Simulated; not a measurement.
# What other settings do to the phonons of BeZn2P2 (built on the sites of a database entry of CaZn2P2)

Which inputs matter for the phonons of BeZn2P2 (built on the sites of a database entry of CaZn2P2), and which break the run?

Method: DFT PBEsol, scalar-relativistic, plane waves, PAW.

Report form: the programs' logs are mostly left out.

The structure was built from a prototype and need not be the compound's stable phase.

### Step 1. The starting structure

It takes space group P-3m1 (No. 164, trigonal). The conventional cell has a = 3.732 Å, b = 3.732 Å, c = 6.089 Å, α = 90.00°, β = 90.00°, γ = 120.00°. Be has 6 P at 2.50 Å nearest. Nearest to Zn lie 4 P at 2.39 to 2.54 Å and 3 Zn at 2.63 Å. Nearest to P lie 4 Zn at 2.39 to 2.54 Å and 3 Be at 2.50 Å. Farther neighbours are not listed.

### Step 2. Modes at Γ

The cell comes from relaxations at this level that are not shown. The zone centre comes first: it holds the modes that light can see, as far as symmetry allows. No field response is asked, since the mesh shows no gap.

The input, input.yaml:

```yaml
crystal:
  lattice:
    - [3.731617109, -3.0516e-06, 0.0]
    - [-1.8658059118, 3.2316767394, 0.0]
    - [0.0, 0.0, 6.088534036]
  atoms:
    - { symbol: Be, position: [0.0, 0.0, 0.0] }
    - { symbol: Zn, position: [0.3333333333, 0.6666666667, 0.6240103121] }
    - { symbol: Zn, position: [0.6666666667, 0.3333333333, 0.3759896879] }
    - { symbol: P, position: [0.3333333333, 0.6666666667, 0.2069338201] }
    - { symbol: P, position: [0.6666666667, 0.3333333333, 0.7930661799] }
kpoints:
  mp_grid: { grid: [12, 12, 6] }
hamiltonian:
  xc: pbesol
scf:
  occupations: { method: methfessel_paxton, width: 0.2 }
output:
  eigenvalues: true
phonons:
  method: dfpt
```

Run with:

```sh
$ dft run input.yaml --threads 8 --pin off --max-ram 14336MiB --backend cpu --events-out ev --progress --plain --runs-dir out
```

It took 32 s on 8 threads of Intel Xeon Platinum 8488C (Sapphire Rapids), shared host; peak memory 1.8 GiB; 3.5 min of CPU time.

This step gave:

```yaml
volume_per_atom: 14.68 Å³
gap_on_the_k_mesh: 0 eV
sum_rule_residual_before_enforcement: 1.05e-4 eV/Å²
point_group: -3m
highest_optical_mode_at_the_zone_centre_no_lo_to_term: 294.7 cm⁻¹
lowest_optical_zone_centre_mode: -153.9 cm⁻¹
```

Patterns of degenerate modes are one choice out of their space. Modes at Γ, with each element's share of the kinetic energy (negative means imaginary):

```csv
mode,frequency (cm⁻¹),symmetry,Be %,Zn %,P %
1,-153.9,Eu,89,0,11
2,-153.9,Eu,89,0,11
3,0.0,acoustic,4,65,31
4,0.0,acoustic,4,65,31
5,0.0,acoustic,4,65,31
6,92.9,Eg,0,47,53
7,92.9,Eg,0,47,53
8,107.0,A2u,35,12,53
9,162.9,A1g,0,100,0
10,220.7,Eg,0,53,47
11,220.7,Eg,0,53,47
12,225.8,Eu,6,35,59
13,225.8,Eu,6,35,59
14,285.6,A1g,0,0,100
15,294.7,A2u,60,23,16
```

Displacements in mode 1 (-153.9 cm⁻¹), the largest set to 1:
```
Be1  0.06  1.00  0.00
Zn2  0.00 -0.01  0.00
Zn3  0.00 -0.01  0.00
P4  -0.01 -0.13  0.00
P5  -0.01 -0.13  0.00
```

Displacements in mode 8 (107.0 cm⁻¹), the largest set to 1:
```
Be1  0.00  0.00  1.00
Zn2  0.00  0.00  0.15
Zn3  0.00  0.00  0.15
P4   0.00  0.00 -0.47
P5   0.00  0.00 -0.47
```

Before it was imposed, the acoustic sum rule was missed by 1.1e-4 eV/Å². Small misses are needed for a sound result but don't prove that mesh and cutoff are converged. The lowest optical mode is imaginary, 153.9i cm⁻¹, so the energy falls along it.

### Step 3. The dispersion

Stability and thermal properties need the whole zone. Linear response on a 3×3×2 q mesh gives force constants as far as a supercell of that size would.

Edit input.yaml of step 2 so:

```diff
@@ -21 +21,9 @@
   method: dfpt
+  qmesh: [3, 3, 2]
+  temperatures: { t_max: 1000, t_step: 50 }
+  qpath:
+    path:
+      - [[0.0, 0.0, 0.0], [0.5, 0.0, 0.0], [0.33333333, 0.33333333, 0.0], [0.0, 0.0, 0.0], [0.0, 0.0, 0.5], [0.5, 0.0, 0.5], [0.33333333, 0.33333333, 0.5], [0.0, 0.0, 0.5]]
+      - [[0.5, 0.0, 0.5], [0.5, 0.0, 0.0]]
+      - [[0.33333333, 0.33333333, 0.5], [0.33333333, 0.33333333, 0.0]]
+    npoints: 10
```

Run time: 6.6 min. Hardware: 8 threads; peak memory 3.7 GiB.

Numbers from this step:

```
sum-rule residual before enforcement                    : 1.07e-4 eV/Å²
lowest frequency on the path                            : -154.8 cm⁻¹
highest frequency on the path or at a solved wavevector : 335.2 cm⁻¹
lowest mode on the q mesh (acoustic modes at Γ apart)   : -153.9 cm⁻¹
```

Frequencies (cm⁻¹) solved at each irreducible wavevector; negative means imaginary. Frequencies by wavevector, by row:

```csv
q in reciprocal lattice units,star,mode 1,mode 2,mode 3,mode 4,mode 13,mode 14,mode 15
0 0 0,1,-153.9,-153.9,0,0,225.8,285.6,294.7
0 0 -0.5,1,-107.2,-107.2,-48.7,-48.7,243.6,288.6,311.3
0 0.3333 0,6,-138.1,-84,-38.7,72.8,266.7,289.7,317.8
0 0.3333 -0.5,6,-118.6,-106.2,-58.5,65.4,285.5,291.2,310.2
0.3333 0.3333 0,2,-150.2,-75,-75,79.2,288.8,288.8,310.6
0.3333 0.3333 -0.5,2,-106.3,61.1,61.1,86.6,292.1,293,293
```

Symmetry leaves 6 wavevectors to solve. The lowest mode among them, the acoustic zeros apart, lies at Γ and is imaginary, 153.9i cm⁻¹, so the energy falls along it.

### Step 4. Test: finite displacements in a 5×5×5 supercell

The change under test: finite displacements in a 5×5×5 supercell. Against the base run the input also has a cap on SCF iterations.

Edit input.yaml of step 3 so:

```diff
@@ -17,2 +17,3 @@
   occupations: { method: methfessel_paxton, width: 0.2 }
+  max_iter: 90
 output:
@@ -20,4 +21,4 @@
 phonons:
-  method: dfpt
-  qmesh: [3, 3, 2]
+  method: fd
+  supercell: [5, 5, 5]
   temperatures: { t_max: 1000, t_step: 50 }
```

Run time: 0.03 s. Hardware: 8 threads; peak memory 0.04 GiB.

The input was rejected at the start.

The program's message: “Error: 3 input errors — fix all and re-run
  1. invalid value for `phonons.supercell`: axis 0: the count 5 must divide kpoints.mp_grid.grid dimension 12 — the displaced supercells solve the k-mesh fol …”

The fault put into the input: a supercell that doesn't divide the k mesh.

### Step 5. Test: a typed displacement of 0.002 Å

The change under test: a typed displacement of 0.002 Å. A short step drowns in force noise and a long one picks up anharmonic terms. Against the base run the input also has finite displacements, to which this key belongs, in place of linear response, in the unit cell.

input.yaml, the sections that differ from step 4:

```yaml
scf:
  occupations: { method: methfessel_paxton, width: 0.2 }
phonons:
  method: fd
  supercell: [1, 1, 1]
  amplitude: 0.002
# crystal, kpoints, hamiltonian, output: as in step 4
```

It took 19 s on 8 threads; peak memory 0.77 GiB; 2.2 min of CPU time.

This step gave:

- sum-rule residual before enforcement: 2.19e-4 eV/Å²

Patterns of degenerate modes are one choice out of their space. The modes at Γ (shares of kinetic energy by element, %) (negative means imaginary):

(Unchanged from step 2.)

With finite displacements and a typed displacement of 0.002 Å in place of linear response, the modes at Γ move by less than 0.1 cm⁻¹.

### Step 6. Results

```
highest optical mode at the zone centre (no LO-TO term), base                            : 295 cm⁻¹
lowest optical zone-centre mode, base                                                    : -154 cm⁻¹
highest optical mode at the zone centre (no LO-TO term), a typed displacement of 0.002 Å : 295 cm⁻¹
lowest optical zone-centre mode, a typed displacement of 0.002 Å                         : -154 cm⁻¹
```

With finite displacements in a 5×5×5 supercell the run was refused at the start: a supercell that doesn't divide the k mesh. With finite displacements and a typed displacement of 0.002 Å in place of linear response, the modes at Γ move by less than 0.1 cm⁻¹. The base run itself has imaginary modes: it ran to its end, but the structure is not a minimum. With no gap, or one that is small against the smearing, the frequencies hang on the k mesh and the smearing, most of all near Kohn anomalies. The starting cell was built on a prototype and not taken from a measurement, so the phase need not exist. These are harmonic frequencies at zero temperature: anharmonic shifts, linewidths and thermal expansion are left out.

[Logs are printed without paths, hosts, clocks, repeated set-up lines and the standing remarks that a program may print on its own settings, such as how far it seeks lower states.]

[Hosts, paths, dates, database ids (printed as entryN), source tags and the programs' standing remarks are cut or masked in the printed files.]
